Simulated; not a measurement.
**How the conductance of HfB2/SiC/NbC changes with thickness**

How fast does the current through HfB2/SiC/NbC fall with each added layer? The lower electrode is HfB2 AlB2(0001), the upper one NbC rock salt(111); the barrier is SiC wurtzite(0001) (whole bilayers). In the first transport cell, after relaxation, the nearest pair of electrode and barrier is B–Si at 2.99 Å, along the normal, too long for a bond, at the lower face and C–C at 2.39 Å, along the normal, at the upper one. A gap without bonds adds to the barrier. All share a net of side 3.15 Å, which strains the lower electrode by +0.0 %, the upper one by -1.0 % and the barrier by +1.9 %, against typed lattice constants near PBE's. The first steps treat the bulk electrodes alone.

Main program and level: unnamed code; PBE DFT, plane waves, PAW files, in the first sound run; inputs show where later runs differ.

Report form: the programs' logs are mostly left out.

## 1. Set-up

Symmetry: P6/mmm, No. 191, hexagonal system. Conventional cell: a = 3.150 Å, b = 3.150 Å, c = 3.490 Å, α = 90.00°, β = 90.00°, γ = 120.00°. Nearest to Hf lie 12 B at 2.52 Å. Nearest to B lie 3 B at 1.82 Å and 6 Hf at 2.52 Å. Farther neighbours are not listed.

## 2. The strained electrode, 3 atoms, electrode HfB2 AlB2(0001)

The electrode is held to the junction's net and relaxed along the normal; its spacing is used for the ideal lead layers.

input.yaml

```yaml
crystal:
  lattice:
    - [3.15, 0.0, 0.0]
    - [-1.575, 2.7279800219, 0.0]
    - [0.0, 0.0, 3.49]
  atoms:
    - { symbol: Hf, position: [0.0, 0.0, 0.0] }
    - { symbol: B, position: [0.3333333333, 0.6666666667, 0.5] }
    - { symbol: B, position: [0.6666666667, 0.3333333333, 0.5] }
kpoints:
  mp_grid: { grid: [12, 12, 9] }
scf:
  occupations: { method: fermi_dirac, width: 0.1 }
  max_iter: 150
hamiltonian:
  xc: pbe
relax:
  f_tol: 0.01
  max_steps: 40
  cell: { fix: [a, b, angles] }
```

Command:

```
$ dft run input.yaml --threads 4 --pin off --max-ram 10240MiB --backend cpu --events-out ev --progress --plain --runs-dir out
```

The job ended after 11 s (4 threads of Intel Xeon at 2.50GHz (Skylake/Cascade Lake), shared host; peak memory 0.4 GiB; 20 s of CPU time).

Step by step:

```
step  energy less that of the first step (eV)  largest force component (eV/Å)  pressure (GPa)  volume (Å³)
   1                                   0.0000                          0.0000           -0.96        29.99
   2                                  -0.0001                          0.0000           -0.41        29.92
   3                                  -0.0001                          0.0000           -0.65        29.95
  4*                                  -0.0001                          0.0000           -0.66        29.95
```

Relaxation steps marked * repeat the geometry before them on a plane-wave basis chosen anew for their cell, so energy and pressure can jump there.

Forces are held to the 24 operations that the run works with; a distortion that breaks them can't arise in this run.

| conventional cell, symmetrised | before | after | change |
| --- | --- | --- | --- |
| a (Å) | 3.150 | 3.150 | -0.0 % |
| b (Å) | 3.150 | 3.150 | -0.0 % |
| c (Å) | 3.490 | 3.485 | -0.1 % |
| volume (Å³/atom) | 10.00 | 9.98 | -0.1 % |

Final coordinates:

```
Hf B
1.0
     3.15000    0.00000    0.00000
    -1.57500    2.72798    0.00000
     0.00000    0.00000    3.48528
Hf B
1 2
Direct
  0.00000 0.00000 0.00000
  0.33333 0.66667 0.50000
  0.66667 0.33333 0.50000
```

This step gave:

```yaml
free_energy: -16036.2213 eV
fermi_energy: 20.42 eV
pressure: -0.6551 GPa
```

## 3. The strained electrode, 6 atoms, electrode NbC rock salt(111)

System of this step: NbC. Symmetry: R-3m, No. 166, trigonal system. The conventional cell has a = 3.150 Å, b = 3.150 Å, c = 7.849 Å, α = 90.00°, β = 90.00°, γ = 120.00°. Nearest to Nb lie 6 C at 2.24 Å. Nearest to C lie 6 Nb at 2.24 Å. Farther neighbours are not listed.

input.yaml, the sections that differ from step 2:

```yaml
crystal:
  lattice:
    - [3.15, 0.0, 0.0]
    - [-1.575, 2.7279800219, 0.0]
    - [0.0, 0.0, 7.8490637951]
  atoms:
    - { symbol: Nb, position: [0.0, 0.0, 0.0] }
    - { symbol: C, position: [0.3333333333, 0.6666666667, 0.1666666667] }
    - { symbol: Nb, position: [0.6666666667, 0.3333333333, 0.3333333333] }
    - { symbol: C, position: [0.0, 0.0, 0.5] }
    - { symbol: Nb, position: [0.3333333333, 0.6666666667, 0.6666666667] }
    - { symbol: C, position: [0.6666666667, 0.3333333333, 0.8333333333] }
kpoints:
  mp_grid: { grid: [12, 12, 4] }
# scf, hamiltonian, relax: as in step 2
```

Wall time 34 s (4 threads); peak memory 0.48 GiB.

The steps of the relaxation:

```
step  energy less that of the first step (eV)  largest force component (eV/Å)  pressure (GPa)  volume (Å³)
   1                                   0.0000                          0.0000            1.08        67.45
   2                                  -0.0012                          0.0000            4.53        66.70
   3                                  -0.0041                          0.0000            2.78        67.08
  4*                                  -0.0035                          0.0000            2.77        67.08
   5                                  -0.0035                          0.0000            2.80        67.07
  6*                                  -0.0035                          0.0000            2.80        67.07
```

Relaxation steps marked * repeat the geometry before them on a plane-wave basis chosen anew for their cell, so energy and pressure can jump there.

Forces are held to the 36 operations that the run works with; a distortion that breaks them can't arise in this run.

```
conventional cell, symmetrised  before  after  change
                         a (Å)   3.150  3.150  -0.0 %
                         b (Å)   3.150  3.150  -0.0 %
                         c (Å)   7.849  7.805  -0.6 %
              volume (Å³/atom)   11.24  11.18  -0.6 %
```

Final coordinates:

```cif
data_structure
_symmetry_space_group_name_H-M 'P 1'
_symmetry_Int_Tables_number 1
_cell_length_a 3.1500
_cell_length_b 3.1500
_cell_length_c 7.8050
_cell_angle_alpha 90.000
_cell_angle_beta 90.000
_cell_angle_gamma 120.000
_cell_volume 67.07
loop_
_atom_site_label
_atom_site_type_symbol
_atom_site_fract_x
_atom_site_fract_y
_atom_site_fract_z
_atom_site_occupancy
Nb1 Nb 0.00000 0.00000 0.00000 1
C2 C 0.33333 0.66667 0.16667 1
Nb3 Nb 0.66667 0.33333 0.33333 1
C4 C 0.00000 0.00000 0.50000 1
Nb5 Nb 0.33333 0.66667 0.66667 1
C6 C 0.66667 0.33333 0.83333 1
```

Numbers from this step:

```yaml
free_energy: -14412.9709 eV
fermi_energy: 18.78 eV
pressure: 2.803 GPa
```

## 4. Relaxation

System of this step: HfB2/SiC/NbC. The cell holds 18 atoms: 2 Hf, 4 B, 6 C, 4 Si and 2 Nb. Cell: a = 3.150 Å, b = 3.150 Å, c = 35.476 Å, α = 90.0°, β = 90.0°, γ = 120.0°. Vacuum lies along c.

Tunnelling depends exponentially on distance, so the interfaces are relaxed first. A short slab in vacuum serves: only the barrier and the layers next to it are taken over, and later cells can add or drop layers in the barrier's middle. The dipole correction removes the field that unlike faces would set up across the vacuum.

input.yaml

```yaml
crystal:
  lattice:
    - [3.15, 0.0, 0.0]
    - [-1.575, 2.7279800219, 0.0]
    - [0.0, 0.0, 35.4762967131]
  atoms:
    - { symbol: Hf, position: [0.0, 0.0, 0.2255026804] }
    - { symbol: B, position: [0.33333333, 0.66666667, 0.2746904526] }
    - { symbol: B, position: [0.66666667, 0.33333333, 0.2746904526] }
    - { symbol: Hf, position: [0.0, 0.0, 0.3238782247] }
    - { symbol: B, position: [0.33333333, 0.66666667, 0.3730659969] }
    - { symbol: B, position: [0.66666667, 0.33333333, 0.3730659969] }
    - { symbol: C, position: [0.0, 0.0, 0.4040726155] }
    - { symbol: Si, position: [0.33333333, 0.66666667, 0.4214119041] }
    - { symbol: C, position: [0.33333333, 0.66666667, 0.4745575285] }
    - { symbol: Si, position: [0.0, 0.0, 0.4918968171] }
    - { symbol: C, position: [0.0, 0.0, 0.5450424416] }
    - { symbol: Si, position: [0.33333333, 0.66666667, 0.5623817302] }
    - { symbol: C, position: [0.33333333, 0.66666667, 0.6155273546] }
    - { symbol: Si, position: [0.0, 0.0, 0.6328666432] }
    - { symbol: C, position: [0.33333333, 0.66666667, 0.6638732618] }
    - { symbol: Nb, position: [0.66666667, 0.33333333, 0.7007479477] }
    - { symbol: C, position: [0.0, 0.0, 0.7376226337] }
    - { symbol: Nb, position: [0.33333333, 0.66666667, 0.7744973196] }
kpoints:
  mp_grid: { grid: [8, 8, 1] }
scf:
  occupations: { method: fermi_dirac, width: 0.1 }
  max_iter: 150
hamiltonian:
  xc: pbe
efield:
  axis: 3
  dipole_correction: true
relax:
  f_tol: 0.04
  max_steps: 60
output:
  forces: true
```

Run time: 4.7 min. Hardware: 4 threads; peak memory 0.99 GiB; 9.4 min of CPU time.

The steps of the relaxation:

| step | energy less that of the first step (eV) | largest force component (eV/Å) |
| --- | --- | --- |
| 1 | 0.0000 | 8.2255 |
| 2 | -1.4245 | 4.7692 |
| 3 | -3.2326 | 2.9343 |
| 4 | -4.1879 | 1.3520 |
| 5 | -4.7739 | 0.6771 |
| 6 | -5.0841 | 0.3944 |
| 7 | -5.2678 | 0.2619 |
| 8 | -5.3344 | 0.4491 |
| 9 | -5.4326 | 0.6585 |
| 10 | -5.4944 | 0.9846 |
| 11 | -5.5976 | 0.8265 |
| 12 | -5.6238 | 0.7317 |
| 13 | -5.6430 | 0.1241 |
| 14 | -5.6444 | 0.0679 |
| 15 | -5.6450 | 0.0118 |

The run keeps the 6 symmetry operations that it works with, so distortions that break them were not tested.

The atoms that moved most (Å):

```
atom     dx     dy      dz  length
  B6  0.000  0.000  -1.083   1.083
  B5  0.000  0.000  -1.083   1.083
  B2  0.000  0.000  -1.012   1.012
  B3  0.000  0.000  -1.012   1.012
 C15  0.000  0.000   1.007   1.007
 Hf4  0.000  0.000  -0.988   0.988
 C17  0.000  0.000   0.958   0.958
 Hf1  0.000  0.000  -0.954   0.954
```

This step gave:

* free energy: -45218.9466 eV
* Fermi energy: 7.668 eV

The largest force component on a free atom ends at 0.012 eV/Å. At one or more of this run's solves the program warned of density in the dipole ramp over its bound, where dipole, forces and levels can be off.

(Part 1 of 3 ends here.)

[Logs are printed without paths, hosts, clocks, repeated set-up lines and the standing remarks that a program may print on its own settings, such as how far it seeks lower states.]

[Hosts, paths, dates, database ids (printed as entryN), source tags and the programs' standing remarks are cut or masked in the printed files.]
